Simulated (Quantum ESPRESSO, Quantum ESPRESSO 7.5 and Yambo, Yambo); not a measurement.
## How the form of the self-energy moves the gap of GaN (honeycomb monolayer)

How much does the gap of GaN (honeycomb monolayer) depend on the approximation to the self-energy?

Program: Quantum ESPRESSO 7.5 and Yambo 5.3.0. Level of theory: PBE and many-body steps on it, plane waves. Results are calculated unless marked as measured.

**1. Starting point**

The cell holds 2 atoms: 1 Ga and 1 N. Cell: a = 3.213 Å, b = 3.213 Å, c = 14.000 Å, α = 90.0°, β = 90.0°, γ = 120.0°. Vacuum lies along c.

The structure was relaxed with PBE. The runs that relaxed it are not among those shown.

**2. Empty states on the mesh, 9×9×1 mesh, 175 bands**

This step: Quantum ESPRESSO 7.5; DFT, PBE, plane waves, norm-conserving pseudopotentials.

The sums over transitions need many empty states on a uniform mesh; this step solves for them.

Input file pw.in:

```
&control
  calculation = 'nscf'
  prefix = 'x'
  outdir = 'o'
  pseudo_dir = 'pseudo'
/
&system
  ibrav = 0
  nat = 2
  ntyp = 2
  ecutwfc = 72.0
  nbnd = 175
  force_symmorphic = .true.
/
&electrons
  conv_thr = 1e-9
  electron_maxstep = 80
  diago_full_acc = .true.
  diago_thr_init = 5e-6
/
ATOMIC_SPECIES
  Ga 69.723 Ga.upf
  N 14.007 N.upf
CELL_PARAMETERS angstrom
  3.2128946041 -0.0000000000 0.0000000000
  -1.6064473020 2.7824483469 0.0000000000
  0.0000000000 0.0000000000 14.0000000000
ATOMIC_POSITIONS crystal
  Ga 0.3333333333 0.6666666667 0.5000398335
  N 0.6666666667 0.3333333333 0.4999601665
K_POINTS automatic
  9 9 1 0 0 0
```

Started as:

```console
> OMP_NUM_THREADS=1 mpirun -n 4 pw.x -nk 4 -in pw.in > pw.out
```

Output:

```text
Program PWSCF v.7.5 starts

     This program is part of the open-source Quantum ESPRESSO suite
     for quantum simulation of materials; please cite
         "P. Giannozzi et al., J. Phys.:Condens. Matter 21 395502 (2009);
         "P. Giannozzi et al., J. Phys.:Condens. Matter 29 465901 (2017);
         "P. Giannozzi et al., J. Chem. Phys. 152 154105 (2020);
     in publications or presentations arising from this work. More details at

     Atomic positions and unit cell read from directory:
     o/x.save/

     Message from routine setup:
[...]
35.2539  35.6268  35.8761  36.1072  36.4073  36.8067  37.1951  37.7101
     [... 10 further rows ...]
    65.4858  65.6798  65.7708  65.7918  66.9845  67.1715  67.4409  68.0080
    68.0139  68.3768  68.7288  69.6640  69.9488  70.0659  70.8334

          k = 0.0000 0.3849 0.0000 (  8718 PWs)   bands (ev):

     [... further k-points ...]

     highest occupied, lowest unoccupied level (ev):    -2.4504   -0.2760

     XML data file, pseudopotentials, collected wavefunctions

=------------------------------------------------------------------------------=
   JOB DONE.
=------------------------------------------------------------------------------=
```

Wall time 44 s (4 MPI ranks of Arm Neoverse V1, shared host); peak memory 0.74 GiB.

Numbers from this step:

```
gap                                                           : 2.174 eV
k of the valence top                                          : 0.3333, 0.3333, 0
k of the conduction bottom                                    : 0, 0, 0
least direct gap                                              : 2.507 eV
k points computed                                             : 12
lowest point of the top converged band, above the valence top : 70.5696 eV
```

On this mesh the gap is 2.174 eV.

The density comes from a self-consistent run that is not shown.

**3. Conversion and set-up**

This step: Yambo 5.3.0; conversion and set-up on PBE, plane waves, norm-conserving pseudopotentials.

The states are converted to the many-body program's format and the q mesh is built.

Started as:

```console
> (cd o/x.save; p2y > p2y.log; mv SAVE ../..); yambo > setup.log
```

Output:

```text
 Yambo, version 5.3.0

 [02] CORE Variables Setup
 =========================

  [02.01] Unit cells
  ==================

  Cell kind             :  HCP
  Atoms in the cell     :  Ga  N
  number of Ga atoms    :  1
  number of N  atoms    :  1

  List of atomic masses
  Mass of Ga    :  69.72300
  Mass of N     :  14.00700

  List of atomic coordinates    : [cc]
  Ga1       : -0.24058E-09   3.5054       13.229      order 1
  N1       :   3.03575   1.75269  13.22703  order 2

  Alat factors          :   6.07149   5.25807  26.45617 [a.u.]
  Direct lattice volume :  844.5945 [a.u.]
[...]
K/Q-points units:
 rlu = crystal or reduced units; cc = cartesian coordinates; iku = interal k-units

 Q [ 1]         [rlu]:  0.000000  0.000000  0.000000
 Q [ 2]         [rlu]:  0.59999E-17  0.11111       0.0000
 Q [ 3]         [rlu]:  0.12000E-16  0.22222       0.0000
[...]
Q [ 8]         [rlu]:  0.111111  0.333333  0.000000
 Q [ 9]         [rlu]:  0.111111  0.444444  0.000000
 Q [10]         [rlu]:  0.222222  0.222222  0.000000
 Q [11]         [rlu]:  0.222222  0.333333  0.000000
 Q [12]         [rlu]:  0.333333  0.333333  0.000000

  [03.01] X indexes
  =================

   [03.01.01] Sigma indexes
   ========================

 [06] Game Over & Game summary
```

**4. G0W0, Godby-Needs plasmon pole**

G0W0 replaces the xc potential by the self-energy, built once from these orbitals. Only a window of levels is corrected, while the sums run over the empty bands that the input names.

This step: G0W0 on PBE, plane waves, norm-conserving pseudopotentials.

Input file gw2.in:

```
HF_and_locXC
gw0
dyson
ppa
em1d
rim_cut
rim_w
RandQpts= 3000000
RandGvec= 100 RL
CUTGeo= "slab z"
RandGvecW= 9 RL
EXXRLvcs= 72 Ry
VXCRLvcs= 288 Ry
Chimod= "HARTREE"
% BndsRnXp
 1 | 86 |
%
NGsBlkXp= 9.5 Ry
% LongDrXp
 1 | 1 | 0 |
%
% GbndRnge
 1 | 86 |
%
DysSolver= "n"
ExtendOut
PPAPntXp= 27.21138 eV
% QPkrange
 12 | 12 | 8 | 11 |
 1 | 1 | 8 | 11 |
%
```

Started as:

```console
> OMP_NUM_THREADS=1 mpirun -n 4 yambo -F gw2.in -J gw2 -C gw2 > gw2.log
```

Output:

```text
 Yambo, version 5.3.0

 [02] CORE Variables Setup
 =========================

  [... cell, symmetries and grids as in the set-up ...]

  [02.05] Energies & Occupations
  ==============================

  [X] === General ===
  [X] Electronic Temperature                        :  0.000000  0.000000 [eV K]
  [X] Bosonic    Temperature                        :  0.000000  0.000000 [eV K]
  [X] Finite Temperature mode                       : no
  [X] El. density                                   :  0.14382E+24 [cm-3]
  [X] Fermi Level                                   : -2.450356 [eV]

  [X] === Gaps and Widths ===
  [X] Conduction Band Min                           :  2.174319 [eV]
  [X] Valence Band Max                              :  0.000000 [eV]
  [X] Filled Bands                                  :   9
  [X] Empty Bands                                   :   10  175
  [X] Direct Gap                                    :  2.507052 [eV]
  [X] Direct Gap localized at k                     :  1
  [X] Indirect Gap                                  :  2.174319 [eV]
  [X] Indirect Gap between kpts                     :  12   1
  [X] Last valence band width                       :  1.345545 [eV]
  [X] 1st conduction band width                     :  3.094321 [eV]

 [03] Transferred momenta grid and indexing
 ==========================================

 IBZ Q-points                                      :  12
 BZ  Q-points                                      :   81

 K/Q-points units:
 rlu = crystal or reduced units; cc = cartesian coordinates; iku = interal k-units

 Q [ 1]         [rlu]:  0.000000  0.000000  0.000000
 Q [ 2]         [rlu]:  0.59999E-17  0.11111       0.0000
 Q [ 3]         [rlu]:  0.12000E-16  0.22222       0.0000
 Q [ 4]         [rlu]:  0.18000E-16  0.33333       0.0000
 Q [ 5]         [rlu]:  0.24000E-16  0.44444       0.0000
 Q [ 6]         [rlu]:  0.111111  0.111111  0.000000
 Q [ 7]         [rlu]:  0.111111  0.222222  0.000000
 Q [ 8]         [rlu]:  0.111111  0.333333  0.000000
 Q [ 9]         [rlu]:  0.111111  0.444444  0.000000
 Q [10]         [rlu]:  0.222222  0.222222  0.000000
 Q [11]         [rlu]:  0.222222  0.333333  0.000000
 Q [12]         [rlu]:  0.333333  0.333333  0.000000

 [04] Coloumb potential Random Integration (RIM)
 ===============================================

 Performing RIM of v_slab

  [04.01] RIM initialization
  ==========================

  * Diagonal components only detected *

  8 x (sBL volume)        :  0.029007 [a.u.]
  sBZ random points       :  3000000
  Points outside the sBZ  :  24001124
  RL volume               :  0.293692 [a.u.]
  Integrated volume       :  0.293678 [a.u.]

  [04.02] RIM integrals
  =====================

  Gamma point sphere radius             :  0.031176 [a.u.]
  Points outside the sphere             :  2398760
  [Int_sBZ(q=0) 1/q^2]*(Vol_sBZ)^(-1/3) =:  7.241949
                                 should be <:  7.795600

  Summary of Coulomb integrals for non-metallic bands |Q|[au] RIM/Bare

  Q [1] 0.100000E-4 0.928979 * Q [2] 0.132773 0.898647
  Q [6] 0.229970 0.987339 * Q [3] 0.265547 0.998666
  Q [7] 0.351286 1.008532 * Q [4] 0.398320 1.009451
  Q [10] 0.459941 1.008860 * Q [8] 0.478722 1.008580
  Q [5] 0.531094 1.007625 * Q [11] 0.578746 1.006673
  Q [9] 0.608445 1.006172 * Q [12] 0.689911 1.004908
  Non-periodic chartesian directions : none
  Optical renormalization            :  26.45617 [au]
  Polarizability dimension           : length

 [05] Coloumb potential CutOffslab
 =================================

 Cut directionsZ
 Slab Cutoff:Z
 Symmetry test passed : yes

 [06] Dipoles
 ============

  [06.01] Setup: observables and procedures
  =========================================

 [07] Dynamic Dielectric Matrix (PPA)
 ====================================

 [WR./gw2//ndb.pp]---------------------------------------------------------------
  Brillouin Zone Q/K grids (IBZ/BZ)                :   12   81   12   81
  RL vectors                                       :  10775 [WF]
[...]
<9|nlXC|9> = -21.35127  0.16284E-16 <9|lXC|9> = -18.32469  0.47204E-16
 <10|nlXC|10> = -7.242972  0.13779E-17 <10|lXC|10> = -10.91415  0.38040E-25
 <11|nlXC|11> = -2.492757  0.79841E-18 <11|lXC|11> = -4.732583 -0.11801E-16

  Corrections @ K [12] :  [eV]
 <8|nlXC|8> = -19.52848  0.89295E-17 <8|lXC|8> = -14.36821  0.94408E-16
 <9|nlXC|9> = -19.69369  0.20281E-16 <9|lXC|9> = -16.05736  0.31454E-30
 <10|nlXC|10> = -4.893069 -0.14871E-17 <10|lXC|10> = -8.607072  0.18882E-15
 <11|nlXC|11> = -7.886081  0.78490E-18 <11|lXC|11> = -13.80976 -0.39522E-28

  [08.01] Hartree-Fock occupations report
  =======================================

  [Hartree-Fock] === General ===
  [Hartree-Fock] Electronic Temperature             :  0.000000  0.000000 [eV K]
  [Hartree-Fock] Bosonic    Temperature             :  0.000000  0.000000 [eV K]
  [Hartree-Fock] Finite Temperature mode            : no
  [Hartree-Fock] El. density                        :  0.14382E+24 [cm-3]
  [Hartree-Fock] Fermi Level                        : -2.450356 [eV]

  [Hartree-Fock] === Gaps and Widths ===
  [Hartree-Fock] Conduction Band Min                :  2.884319 [eV]
  [Hartree-Fock] Valence Band Max                   : -0.183594 [eV]
  [Hartree-Fock] Filled Bands                       :   9
  [Hartree-Fock] Empty Bands                        :   10  175
  [Hartree-Fock] Direct Gap                         :  3.458548 [eV]
  [Hartree-Fock] Direct Gap localized at k          :  2
  [Hartree-Fock] Indirect Gap                       :  3.067913 [eV]
  [Hartree-Fock] Indirect Gap between kpts          :  11   2
  [Hartree-Fock] Last valence band width            :  3.452742 [eV]
  [Hartree-Fock] 1st conduction band width          :  5.915376 [eV]

 [09] Dyson equation: Newton solver
 ==================================

  [09.01] RIM-W interpolation
  ===========================

  [WARNING] RIM-W works only for 2D semiconductors with slab cutoff
  Found compatible q grid: 2D
  q_min[ 1 ]:  0.11111      0.61519E-11   0.0000     [rlu]
   0.111111  0.055556  0.000000 [iku]
  q_min[ 2 ]:  0.59999E-17  0.11111       0.0000     [rlu]
   0.59999E-17  0.11111       0.0000     [iku]
  G-vectors :   9
  G-vectors loaded:   61
  Number of interpolated frequencies:  2

  Evaluating coefficients q = 0
  Evaluating coefficients q = 0

  [09.02] RIM-W integrals
  =======================

  8 x (sBL volume)        :  0.029007 [a.u.]
  sBZ random points       :  3000000
  Points outside the sBZ  :  24001124
  RL volume               :  0.293692 [a.u.]
  Integrated volume       :  0.293678 [a.u.]

  [09.03] RIM integrals
  =====================

  Comparison between head Wc = W - v averages: < Wc > [au] RIM-W/RIM

   < -Wc [Q = 1] > 0.128252E-1 0.880795E-5 * < -Wc [Q = 2] > 0.003428 0.003323
   < -Wc [Q = 3] > 0.734549E-3 0.722877E-3 * < -Wc [Q = 4] > 0.257520E-3 0.254621E-3
   < -Wc [Q = 5] > 0.116595E-3 0.115688E-3 * < -Wc [Q = 6] > 0.001044 0.001025
   < -Wc [Q = 7] > 0.361567E-3 0.357344E-3 * < -Wc [Q = 8] > 0.157049E-3 0.155824E-3
   < -Wc [Q = 9] > 0.798606E-4 0.794181E-4 * < -Wc [Q = 10] > 0.176677E-3 0.175383E-3
   < -Wc [Q = 11] > 0.934946E-4 0.930416E-4 * < -Wc [Q = 12] > 0.568096E-4 0.566321E-4

  Comparison between head Wc = W - v averages: < Wc > [au] RIM-W/RIM

   < -Wc [G = 1,G`=0] > 0.128252E-1 0.880795E-5 * < -Wc [G = 2,G`=0] >-0.964105E-3  0.00000
   < -Wc [G = 3,G`=0] >-0.964105E-3  0.00000 * < -Wc [G = 4,G`=0] > 0.563032E-4  0.00000
   < -Wc [G = 5,G`=0] > 0.563032E-4  0.00000 * < -Wc [G = 6,G`=0] >-0.328877E-4  0.00000
   < -Wc [G = 7,G`=0] >-0.328877E-4  0.00000 * < -Wc [G = 8,G`=0] > 0.946304E-6  0.00000
   < -Wc [G = 9,G`=0] > 0.946304E-6  0.00000

 [10] G0W0 (W PPA)
 =================

 [  GW  ] Bands range     :    1   86
 [GW/PPA] G damping       :  0.100000 [eV]

 QP @ state[ 1 ] K range:  1  1
 QP @ state[ 1 ] b range:   8  11
 QP @ state[ 2 ] K range:  12  12
 QP @ state[ 2 ] b range:   8  11

  Sc/G bands                                       :    1   86
  Sc/G damping                                     :  0.100000 ev
  Sc bands terminator                              : no
  Sx RL components                                 :   8789

  QP @ state[ 1 ] K range                          :  1  1
  QP @ state[ 1 ] b range                          :   8  11
  QP @ state[ 2 ] K range                          :  12  12
  QP @ state[ 2 ] b range                          :   8  11
  GF energies kind                                 : Perdew, Burke & Ernzerhof(X)+Perdew, Burke & Ernzerhof(C)
  GF WF`s kind                                     : Perdew, Burke & Ernzerhof(X)+Perdew, Burke & Ernzerhof(C)
  Xs energies kind                                 : Perdew, Burke & Ernzerhof(X)+Perdew, Burke & Ernzerhof(C)
  Xs WF`s kind                                     : Perdew, Burke & Ernzerhof(X)+Perdew, Burke & Ernzerhof(C)

 [14] Game Over & Game summary
```

This step gave:

```
G0W0 gap on the points computed              : 3.903 eV
starting gap on the mesh                     : 2.174 eV
k of the valence top                         : 0.3333, 0.3333, 0
k of the conduction bottom                   : 0, 0, 0
least direct G0W0 gap on the computed points : 3.920 eV
Z at the valence top                         : 0.7742
Z at the conduction bottom                   : 0.8316
```

The gap on the mesh goes from 2.17 eV to 3.90 eV, a correction of +1.73 eV.

(Part 1 of 2 ends here.)

[Paths, hosts, dates, memory and timing lines, banners, echoed tables and standing remarks are left out of the program output.]

[Logs are printed without paths, hosts, clocks, repeated set-up lines and the standing remarks that a program may print on its own settings, such as how far it seeks lower states.]

[Runs of the session that timed out or met a known fault of the program may be left out.]

[Hosts, paths, dates, database ids (printed as entryN), source tags and the programs' standing remarks are cut or masked in the printed files.]
